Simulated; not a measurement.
**2H-TaOS bilayer (2H stacking) in a perpendicular field**

Wanted: the out-of-plane response of the 2H-TaOS bilayer (2H stacking). A positive field points along +c.

Method: plane-wave DFT, r2SCAN-D4, built-in PAW.

### 1. Starting point

The cell holds 6 atoms: 2 S, 2 Ta and 2 O. Its edges and angles: a = 3.182 Å, b = 3.182 Å, c = 49.186 Å, α = 90.0°, β = 90.0°, γ = 120.0°. Regions: layer 1: 2H-TaOS, 3 atoms (1 S, 1 Ta and 1 O); layer 2: 2H-TaOS, 3 atoms (1 S, 1 Ta and 1 O). Vacuum lies along c.

### 2. Relaxing the slab

The starting cell is a guess, so the in-plane lattice and the atoms are relaxed first, with the slab cut off from its images along the normal.

input.yaml reads:

```yaml
crystal:
  lattice:
    - [3.18206, 0.0, 0.0]
    - [-1.59103, 2.7557447964, 0.0]
    - [0.0, 0.0, 49.1863536166]
  atoms:
    - { symbol: S, position: [0.3333333333, 0.6666666667, 0.4076333886] }
    - { symbol: Ta, position: [0.0, 0.0, 0.4450378919], spin: 1.0 }
    - { symbol: O, position: [0.3333333333, 0.6666666667, 0.4700120076] }
    - { symbol: S, position: [0.0, 0.0, 0.5299879924] }
    - { symbol: Ta, position: [0.3333333333, 0.6666666667, 0.5673924957], spin: 1.0 }
    - { symbol: O, position: [0.0, 0.0, 0.5923666114] }
  periodic: [true, true, false]
magnetization:
  spin_polarized: true
kpoints:
  mp_grid: { grid: [12, 12, 1] }
hamiltonian:
  xc: r2scan
  dispersion: d4
scf:
  occupations: { method: fermi_dirac, width: 0.05 }
  convergence: { dr2_threshold: 1.0e-09 }
relax:
  f_tol: 0.004
  max_steps: 90
  cell: {}
output:
  write_potential: true
  write_density: true
  volumetric_format: npy
```

Launch:

```
> dft run input.yaml --threads 4 --pin off --max-ram 12288MiB --backend cpu --events-out ev --progress --plain --runs-dir out
```

Numbers of over 12 decimals in the logs are rounded to 6 here.

What it wrote:

```text
Warning: relax.cell: scf.convergence.dr2_threshold = 1e-9 eV is looser than the 1.64704444455e-10 eV advised for a relaxation that steers and ends on the stress (1e-10 eV for each atom of the cell: 6, times the square of relax.cell.stress_2d_tol = 0.05 N/m over 19.1 Å (the atoms' height at the walk's start and 5 Å past either face), 2.620e-2 GPa, over a crystal's default 0.05). What an SCF threshold leaves in a stress goes as its square root, and in the free energy as the threshold itself, and one threshold admits the most on a small cell: [figures from the program's tests cut] Set scf.convergence.dr2_threshold to 1.64704444455e-10 eV or tighter. [rest of the remark cut]
Engine: dft, x86_64-unknown-linux-gnu
Pseudopotentials: kind: paw
Pseudopotential: S, paw, valence charge 6, recommended cutoff 500 eV (meta_gga), S.paw
Pseudopotential: Ta, paw, valence charge 13, recommended cutoff 500 eV (meta_gga), Ta.paw
Pseudopotential: O, paw, valence charge 6, recommended cutoff 500 eV (meta_gga), O.paw
Functional definition: r2SCAN
  parameter k0 = 0.174
  parameter k1 = 0.065
  parameter a1 = 4.9479
  exchange = r2scan_x(k0 = k0, k1 = k1, a1 = a1)
  correlation = r2scan_c
Crystal: 6 atoms, lattice volume = 431.312 Å³
Basis set: ecut = 500 eV, 10901 PW (Γ), exchange–correlation on 96×96×1440 points (64 copies of the dense FFT grid, shifted against one another)
Bands: 32, of which v1, the nominal top of the filled ones, is band 25 counted from 1 (24 counted from 0)
Symmetry: 6 space group operations
Space group: P3m1 (ITA 156), of the structure as read, at distance tolerance 7.6e-5 Å
Magnetic group: BNS 156.49 (UNI 1279), of the structure as read, at distance tolerance 7.6e-5 Å
k-points: 19 of 144 (time reversal used)
Non-local potential: S, projectors of the file, l = 0: 2, l = 1: 2, l = 2: 2
Non-local potential: Ta, projectors of the file, l = 0: 3, l = 1: 2, l = 2: 2, l = 3: 1
Non-local potential: O, projectors of the file, l = 0: 2, l = 1: 2, l = 2: 1
PAW form: soft (Blöchl's): semilocal exchange-correlation on the pseudo side does not see the compensation charge
PAW frozen core: S, regenerated for the run's functional (the file was generated under x = pbe(κ = 0.804, μ = 0.219515), c = pbe(β = 0.066725))
PAW frozen core: Ta, regenerated for the run's functional (the file was generated under x = pbe(κ = 0.804, μ = 0.219515), c = pbe(β = 0.066725))
PAW frozen core: O, regenerated for the run's functional (the file was generated under x = pbe(κ = 0.804, μ = 0.219515), c = pbe(β = 0.066725))
PAW one-centre angular grid: S, 302 points (default); XC on 160 Gauss nodes
PAW one-centre angular grid: Ta, 590 points (default); XC on 160 Gauss nodes
PAW one-centre angular grid: O, 302 points (default); XC on 160 Gauss nodes
Initial density: superposition of atomic densities (neutral atoms: chi_scale 0, normalization atom)
Starting moments: Σ|m| = 2 μB on 2 of 6 sites
Initial wavefunctions: pseudopotential atomic-orbital guess
Functional: x = r2scan, c = r2scan; τ floored in thin density (d = 2e-4 eV/Å³)
SCF iter   1: F=—  HF=-22844.420670 eV  |F-HF|=—  |Δ(HF+E_count)|=         —  Δρ=2.69e-2 (↑2.69e-2 ↓2.51e-2)  dr2=1.55e1  dr2_τ=2.59e-1  dr2_m=6.83e-2  M=1.635 μB ∫|m|=1.718 μB  β_m=1.00  ethr=3.10e-3  ⟨swp⟩=12.2  Hψ=8423  notcnv=0
Mixer restart at iter 1: flushing history
preconditioner: auto → LDOS  [metal: Δε(μ)=0.013 eV  Ē_g=8.687 eV  σ=0.050 eV  W_gap=0.07  n_scr=28 (ndim 8)  ℏωp=9.8 eV  f_vac=0.742  D(μ)=2.78/eV (n_scr^D=16)]
spin=Collinear: LDOS preconditioning applied to the charge; magnetization (m = ρ↑ − ρ↓) channel mixes plain (no charge-response kernel on spin).
SCF iter   2: F=—  HF=-22842.744915 eV  |F-HF|=—  |Δ(HF+E_count)|=    1.68e0  Δρ=1.60e-2 (↑1.60e-2 ↓1.49e-2)  dr2=6.25e0  dr2_τ=3.44e-2  dr2_m=1.31e-2  M=1.897 μB ∫|m|=1.967 μB  β_m=0.34  ethr=3.10e-3  ⟨swp⟩=4.3  Hψ=3041  notcnv=0  defer=74  κ⁻¹=1.0e0(r=1)
SCF iter   3: F=—  HF=-22841.819209 eV  |F-HF|=—  |Δ(HF+E_count)|=   9.26e-1  Δρ=6.10e-3 (↑6.10e-3 ↓5.63e-3)  dr2=2.55e-1  dr2_τ=1.06e-2  dr2_m=3.70e-2  M=1.924 μB ∫|m|=2.009 μB  β_m=1.00  ethr=3.10e-3  ⟨swp⟩=4.5  Hψ=3172  notcnv=0  defer=75  κ⁻¹=5.7e-2(r=2)
SCF iter   4: F=—  HF=-22841.932639 eV  |F-HF|=—  |Δ(HF+E_count)|=         —  Δρ=3.21e-3 (↑3.21e-3 ↓3.15e-3)  dr2=8.12e-2  dr2_τ=2.17e-3  dr2_m=7.63e-4  M=1.867 μB ∫|m|=1.933 μB  β_m=1.00  ethr=5.10e-4  ⟨swp⟩=3.6  Hψ=3057  notcnv=0  defer=76  κ⁻¹=5.7e-2(r=2)
SCF iter   5: F=—  HF=-22841.945586 eV  |F-HF|=—  |Δ(HF+E_count)|=   1.29e-2  Δρ=2.12e-3 (↑2.10e-3 ↓2.12e-3)  dr2=3.92e-2  dr2_τ=8.57e-4  dr2_m=3.40e-5  M=1.851 μB ∫|m|=1.916 μB  β_m=1.00  ethr=1.62e-4  ⟨swp⟩=2.3  Hψ=1840  notcnv=0  defer=76  κ⁻¹=1.3e-3(r=3)
SCF iter   6: F=—  HF=-22841.961554 eV  |F-HF|=—  |Δ(HF+E_count)|=         —  Δρ=5.05e-4 (↑5.05e-4 ↓5.01e-4)  dr2=4.19e-3  dr2_τ=5.24e-5  dr2_m=1.02e-4  M=1.850 μB ∫|m|=1.915 μB  β_m=1.00  ethr=7.84e-5  ⟨swp⟩=2.9  Hψ=2530  notcnv=0  defer=76  κ⁻¹=1.3e-3(r=3)
SCF iter   7: F=—  HF=-22841.962945 eV  |F-HF|=—  |Δ(HF+E_count)|=   1.39e-3  Δρ=3.28e-4 (↑3.17e-4 ↓3.28e-4)  dr2=1.06e-3  dr2_τ=1.61e-5  dr2_m=2.19e-5  M=1.861 μB ∫|m|=1.928 μB  β_m=1.00  ethr=8.38e-6  ⟨swp⟩=2.6  Hψ=2119  notcnv=0  defer=76  κ⁻¹=1.9e-4(r=4)
SCF iter   8: F=—  HF=-22841.963780 eV  |F-HF|=—  |Δ(HF+E_count)|=   8.35e-4  Δρ=1.99e-4 (↑1.83e-4 ↓1.99e-4)  dr2=5.17e-4  dr2_τ=6.05e-6  dr2_m=7.25e-6  M=1.868 μB ∫|m|=1.939 μB  β_m=1.00  ethr=2.12e-6  ⟨swp⟩=3.4  Hψ=2555  notcnv=0  defer=76  κ⁻¹=3.1e-6(r=5)
SCF iter   9: F=—  HF=-22841.963881 eV  |F-HF|=—  |Δ(HF+E_count)|=   1.01e-4  Δρ=1.46e-4 (↑1.46e-4 ↓1.32e-4)  dr2=2.02e-4  dr2_τ=3.96e-6  dr2_m=2.92e-6  M=1.869 μB ∫|m|=1.941 μB  β_m=1.00  ethr=1.03e-6  ⟨swp⟩=1.9  Hψ=1689  notcnv=0  defer=76  κ⁻¹=3.0e-6(r=6)
SCF iter  10: F=—  HF=-22841.963950 eV  |F-HF|=—  |Δ(HF+E_count)|=   6.87e-5  Δρ=6.91e-5 (↑6.91e-5 ↓5.16e-5)  dr2=3.66e-5  dr2_τ=7.84e-7  dr2_m=2.05e-6  M=1.870 μB ∫|m|=1.944 μB  β_m=1.00  ethr=4.05e-7  ⟨swp⟩=2.8  Hψ=2268  notcnv=0  defer=76  κ⁻¹=1.2e-6(r=7)
SCF iter  11: F=—  HF=-22841.963981 eV  |F-HF|=—  |Δ(HF+E_count)|=   3.13e-5  Δρ=2.41e-5 (↑2.41e-5 ↓2.15e-5)  dr2=5.40e-6  dr2_τ=1.27e-7  dr2_m=5.43e-7  M=1.870 μB ∫|m|=1.944 μB  β_m=1.00  ethr=7.32e-8  ⟨swp⟩=3.2  Hψ=2429  notcnv=0  defer=76  κ⁻¹=3.2e-7(r=8)
SCF iter  12: F=—  HF=-22843.490727 eV  |F-HF|=—  |Δ(HF+E_count)|=         —  Δρ=1.34e-2 (↑1.28e-2 ↓1.34e-2)  dr2=3.93e-2  dr2_τ=7.63e-2  dr2_m=6.73e-1  M=0.011 μB ∫|m|=2.114 μB  β_m=1.00  ethr=1.08e-8  ⟨swp⟩=3.2  Hψ=2535  notcnv=0  defer=76
Mixer restart at iter 12: flushing history
[...]
SCF iter   9: F=—  HF=-22843.322887 eV  |F-HF|=—  |Δ(HF+E_count)|=   2.04e-3  Δρ=7.74e-4 (↑7.06e-4 ↓7.74e-4)  dr2=3.04e-3  dr2_τ=3.93e-5  dr2_m=2.03e-3  M=-0.002 μB ∫|m|=1.522 μB  β_m=0.49  ethr=8.03e-6  ⟨swp⟩=2.2  Hψ=1571  notcnv=0  defer=47  κ⁻¹=1.4e-3(r=4)
SCF iter  10: F=—  HF=-22843.327163 eV  |F-HF|=—  |Δ(HF+E_count)|=   4.28e-3  Δρ=2.25e-4 (↑1.97e-4 ↓2.25e-4)  dr2=2.12e-4  dr2_τ=1.19e-5  dr2_m=1.62e-4  M=-0.008 μB ∫|m|=1.529 μB  β_m=0.36  ethr=6.08e-6  ⟨swp⟩=3.2  Hψ=2578  notcnv=0  defer=51  κ⁻¹=1.0e-3(r=5)
SCF iter  11: F=—  HF=-22843.327407 eV  |F-HF|=—  |Δ(HF+E_count)|=   2.44e-4  Δρ=1.15e-4 (↑1.08e-4 ↓1.15e-4)  dr2=3.24e-5  dr2_τ=1.13e-6  dr2_m=4.14e-5  M=-0.002 μB ∫|m|=1.529 μB  β_m=0.44  ethr=4.23e-7  ⟨swp⟩=3.6  Hψ=2962  notcnv=0  defer=46  κ⁻¹=8.4e-4(r=6)
SCF iter  12: F=—  HF=-22843.327407 eV  |F-HF|=—  |Δ(HF+E_count)|=         —  Δρ=6.45e-5 (↑6.41e-5 ↓6.45e-5)  dr2=5.73e-5  dr2_τ=2.99e-7  dr2_m=1.36e-5  M=-0.000 μB ∫|m|=1.528 μB  ethr=6.48e-8  ⟨swp⟩=3.5  Hψ=2689  notcnv=0  defer=46
Mixer restart at iter 12: flushing history
SCF iter  13: F=—  HF=-22843.329148 eV  |F-HF|=—  |Δ(HF+E_count)|=         —  Δρ=9.91e-6 (↑9.81e-6 ↓9.91e-6)  dr2=1.92e-7  dr2_τ=5.39e-8  dr2_m=1.53e-9  M=1.481 μB ∫|m|=1.534 μB  β_m=1.00  ethr=8.02e-10  ⟨swp⟩=14.7  Hψ=6251  notcnv=0  defer=2
SCF iter  14: F=—  HF=-22843.329149 eV  |F-HF|=—  |Δ(HF+E_count)|=   3.12e-7  Δρ=6.99e-6 (↑6.97e-6 ↓6.99e-6)  dr2=1.07e-7  dr2_τ=2.61e-8  dr2_m=3.58e-11  M=1.481 μB ∫|m|=1.534 μB  β_m=1.00  ethr=3.84e-10  ⟨swp⟩=2.3  Hψ=2030  notcnv=0  defer=2  κ⁻¹=1.0e0(r=1)
SCF iter  15: F=—  HF=-22843.329149 eV  |F-HF|=—  |Δ(HF+E_count)|=   2.21e-7  Δρ=2.24e-6 (↑2.24e-6 ↓2.10e-6)  dr2=2.38e-8  dr2_τ=2.21e-9  dr2_m=1.91e-10  M=1.481 μB ∫|m|=1.534 μB  β_m=1.00  ethr=2.13e-10  ⟨swp⟩=3.4  Hψ=2753  notcnv=0  defer=2  κ⁻¹=5.2e-2(r=2)
SCF iter  16: F=—  HF=-22843.329149 eV  |F-HF|=—  |Δ(HF+E_count)|=   1.33e-8  Δρ=3.58e-7 (↑3.18e-7 ↓3.58e-7)  dr2=5.16e-9  dr2_τ=7.98e-11  dr2_m=1.35e-11  M=1.481 μB ∫|m|=1.534 μB  β_m=1.00  ethr=4.76e-11  ⟨swp⟩=2.9  Hψ=2375  notcnv=0  defer=2  κ⁻¹=1.9e-2(r=3)
SCF iter  17: F=—  HF=-22843.329149 eV  |F-HF|=—  |Δ(HF+E_count)|=   7.17e-9  Δρ=2.10e-7 (↑1.97e-7 ↓2.10e-7)  dr2=1.65e-9  dr2_τ=1.88e-11  dr2_m=1.36e-11  M=1.481 μB ∫|m|=1.534 μB  β_m=1.00  ethr=1.03e-11  ⟨swp⟩=2.1  Hψ=1772  notcnv=0  defer=2  κ⁻¹=5.8e-3(r=4)
SCF iter  18: F=-22843.329149 eV  HF=-22843.329149 eV  |F-HF|=1.57e-9  |Δ(HF+E_count)|=   6.81e-9  Δρ=1.46e-7 (↑1.42e-7 ↓1.46e-7)  dr2=7.88e-10  dr2_τ=4.71e-12  dr2_m=9.25e-12  M=1.481 μB ∫|m|=1.534 μB  ethr=2.00e-12  ⟨swp⟩=15.3  Hψ=11305  notcnv=0
SCF 7 converged in 18 iterations: F = -22843.329149 eV  dr2 = 7.88e-10
relax step   7: F+E_penalty+E_count = -22843.32914906 eV  Δ(F+E_penalty+E_count) = +1.054e-3 eV  max|allowed force component| = 2.855e-3 eV/Å  Δτ_max = 0.0000 Å  P = +0.005 N/m  Ω = 418.028 Å³  fix = [c, alpha, beta]  reactions: c +0.000 N/m  stress off target by 5.13e-3 N/m on what of the cell is left free  SCF on the basis re-selected at this cell (its energy is not comparable with the rows above)  (18 SCF iters)
basis re-selected at this cell: Δ(F+E_penalty+E_count) = +1.054e-3 eV, ΔP = +0.006 N/m vs the last step (what re-selecting the basis moved, of the pressure what is left beyond the Pulay correction that the steps carried, after the strain that the cell walked since its last selection, with what the two solves' SCF thresholds leave and, on support functions, any second-order correction that the steps lacked; it is no m [...]
WARN: The output density's exchange-correlation potential varies sharply where the density is thin. Do not read a vacuum level from v_tot or v_xc, or from such a field of the output density. On a cell that repeats whose density bears no net charge and no dipole along the vacuum's axis use v_es (v_loc + v_h of the components); under efield.dipole_correction with no amplitude use v_es + v_field, which holds any externa [...]
SCF converged after 18 iterations
Stability not checked: this state was not tested for a lower state beside it, because the mixer in use, unlike msr1, does not test its closes by its own steps (another_mixer; see scf.mixing.algorithm and scf.lower_state_search)
Magnetization: 1.4808 μB (25.7404 up, 24.2596 down)
Absolute magnetization: 1.5338 μB (∫|ρ↑−ρ↓|, with the PAW one-centre terms)
Spin contamination: 0.0097 ħ² per cell (⟨S²⟩ above its minimum at these occupations)
Per-site moments (μB) at R_I (Å): [(0.00775458, 1.011926), (0.229321, 0.865062), (0.086575, 0.865062), (0.00933962, 1.011437), (0.230830, 0.865822), (0.086189, 0.865822)]
Free energy (F): -22843.329149 eV
Harris-Foulkes:  -22843.329149 eV  (|F-HF|=1.57e-9)
Internal energy: -22843.306796 eV  (E = F + TS)
E sigma→0 (E₀):  -22843.317972 eV
Entropy (-TS):   -0.022354 eV (-3.726 meV/atom)
Fermi energy:    -5.700204 eV
--- Per-component energies (eV) ---
  E_band       = -1254.255880
  E_kinetic    = 1301.238070
  E_local      = -238037.704228  (includes V_loc(G=0)·N_el)
  E_nonlocal   = 180.365199
  E_hartree    = 118213.683082
  E_xc         = -740.253155
  E_vxc        = -845.998761  (∫ρ·V_xc dr)
  E_paw        = -18384.535372  (= ΣΔE_a)
  E_vpaw       = -324.571585  (= ΣTr[D̂ρ^β])
  E_aug_tail   = 0.002191  (compensation charges beyond the density's cutoff)
  E_vtau       = 45.046337  (kinetic-family band-sum trace: ∫τ·v_τ [+ j·A + Jᵃ·Aᵃ] dr)
  E_ewald      = 114626.133583
  E_disp       = -0.440190  (pairwise vdW)
  E_core_change = -1.795976  (= ΣΔE_core)
  E_smearing   = -0.022354  (= −TS)
  E_closure    = 0.000000  (closes the sum)
  Σ components = -22843.329149   (vs F -22843.329149, Δ=0.00e0)
--- Forces (eV/Å), atoms counted from 1 ---
  atom   1  S      0.00000000     0.00000000    -0.00083412
  atom   2  Ta     0.00000000     0.00000000     0.00120735
  atom   3  O      0.00000000     0.00000000     0.00157024
  atom   4  S      0.00000000    -0.00000000    -0.00285356
  atom   5  Ta     0.00000000    -0.00000000     0.00079892
  atom   6  O      0.00000000    -0.00000000     0.00011904
  max |Σ_I F_I| component: 7.86e-6 eV/Å
--- 2D stress c σ (N/m, compression-positive) ---
        0.005127       0.000000       0.000000
       -0.000000       0.005127       0.000000
        0.000000       0.000000       0.000000
  P = ½ c Tr σ = 0.0051 N/m
--- Band table (eV; the first three rows and the last of 38) ---
  k-point 0 ↑: bands = [... 21 lower, -7.5127, -7.4871, -7.4871, -5.0634, -4.7258, -2.3932, -2.3932, -2.3313, ... 3 higher]
  k-point 1 ↑: bands = [... 21 lower, -7.8153, -7.6083, -7.5824, -5.1266, -4.9448, -2.5941, -2.5083, -2.4831, ... 3 higher]
  k-point 2 ↑: bands = [... 21 lower, -8.0759, -7.8027, -7.7790, -5.5771, -5.5433, -2.8180, -2.7318, -2.5753, ... 3 higher]
  k-point 18 ↓: bands = [... 21 lower, -9.6941, -8.2760, -8.2686, -5.3003, -5.2934, -2.9150, -2.8928, -1.3980, ... 3 higher]
  the weakly bound empty levels are not read free of the cell's end (no_gap_told)
--- Relaxed structure (6 steps of the walk, 6 accepted, 1 SCFs on fresh bases) ---
  F+E_penalty+E_count = -22843.32914906 eV   max|allowed force component| = 2.855e-3 eV/Å   (the final SCF, on the basis selected at the relaxed cell)
  cell:  # Å, volume = 418.0277 Å³
    - [3.132672, 0, 0]
    - [-1.566336, 2.712973, 0]
    - [0, 0, 49.1863536166]
  atoms:
    - { symbol: S, position: [0.333333, 0.666667, 0.415058] }
    - { symbol: Ta, position: [4.2506351479276324e-18, -2.775557561562895e-17, 0.448753] }
    - { symbol: O, position: [0.333333, 0.666667, 0.470334] }
    - { symbol: S, position: [-2.484913671592149e-19, -2.7755575615628877e-17, 0.529771] }
    - { symbol: Ta, position: [0.333333, 0.666667, 0.563430] }
    - { symbol: O, position: [-8.331372009133817e-18, -2.7755575615628873e-17, 0.585084] }
```

Wall time 4.2 min (4 threads of Intel Xeon Platinum 8488C (Sapphire Rapids), shared host); peak memory 2 GiB.

Relaxation path:

| step | energy less that of the first step (eV) | largest force component (eV/Å) | volume (Å³) |
| --- | --- | --- | --- |
| 1 | 0.0000 | 3.2559 | 431.31 |
| 2 | -1.2946 | 0.9920 | 426.63 |
| 3 | -1.3590 | 0.0665 | 413.54 |
| 4 | -1.3661 | 0.0520 | 418.31 |
| 5 | -1.3662 | 0.0124 | 418.07 |
| 6 | -1.3662 | 0.0029 | 418.03 |
| 7* | -1.3652 | 0.0029 | 418.03 |

Relaxation steps marked * repeat the geometry before them on a plane-wave basis chosen anew for their cell, so energy and pressure can jump there.

The run keeps the 6 symmetry operations that it works with, so distortions that break them were not tested.

| cell as run | before | after | change |
| --- | --- | --- | --- |
| a (Å) | 3.182 | 3.133 | -1.6 % |
| b (Å) | 3.182 | 3.133 | -1.6 % |

The atoms that moved most (Å, along periodic axes as changes of fractional coordinates times the final cell, across vacuum about the mean position):

| atom | dx | dy | dz | length |
| --- | --- | --- | --- | --- |
| S1 | 0.000 | 0.000 | 0.365 | 0.365 |
| O6 | 0.000 | 0.000 | -0.358 | 0.358 |
| Ta5 | 0.000 | 0.000 | -0.195 | 0.195 |
| Ta2 | 0.000 | 0.000 | 0.183 | 0.183 |
| O3 | 0.000 | 0.000 | 0.016 | 0.016 |
| S4 | 0.000 | 0.000 | -0.011 | 0.011 |

The relaxed structure:

```xyz
6
Lattice="3.1327 0.0000 0.0000 -1.5663 2.7130 0.0000 0.0000 0.0000 49.1864" Properties=species:S:1:pos:R:3
S     0.0000    1.8086   20.4152
Ta    0.0000    0.0000   22.0725
O     0.0000    1.8086   23.1340
S     0.0000    0.0000   26.0575
Ta    0.0000    1.8086   27.7131
O     0.0000    0.0000   28.7782
```

Numbers from this step:

| Property | Result |
| --- | --- |
| energy at zero smearing | -22843.3180 eV |
| total moment | 1.481 μB |
| site moments | 0.007755, 0.2293, 0.08658, 0.009340, 0.2308, 0.08619 μB |

Site moment by atom:

| atom | site moment (μB) |
| --- | --- |
| S1 | 0.008 |
| Ta2 | 0.229 |
| O3 | 0.087 |
| S4 | 0.009 |
| Ta5 | 0.231 |
| O6 | 0.086 |

The lattice constant a goes from 3.182 to 3.133 Å.

(Continued in part 2 of 3.)

[Logs are printed without paths, hosts, clocks, repeated set-up lines and the standing remarks that a program may print on its own settings, such as how far it seeks lower states.]

[Hosts, paths, dates, database ids (printed as entryN), source tags and the programs' standing remarks are cut or masked in the printed files.]

[Maps of the electrostatic potential energy from the program leave out the sawtooth potential of an applied field or a dipole correction, so their vacuum need not be flat; planar profiles and work functions include it.]
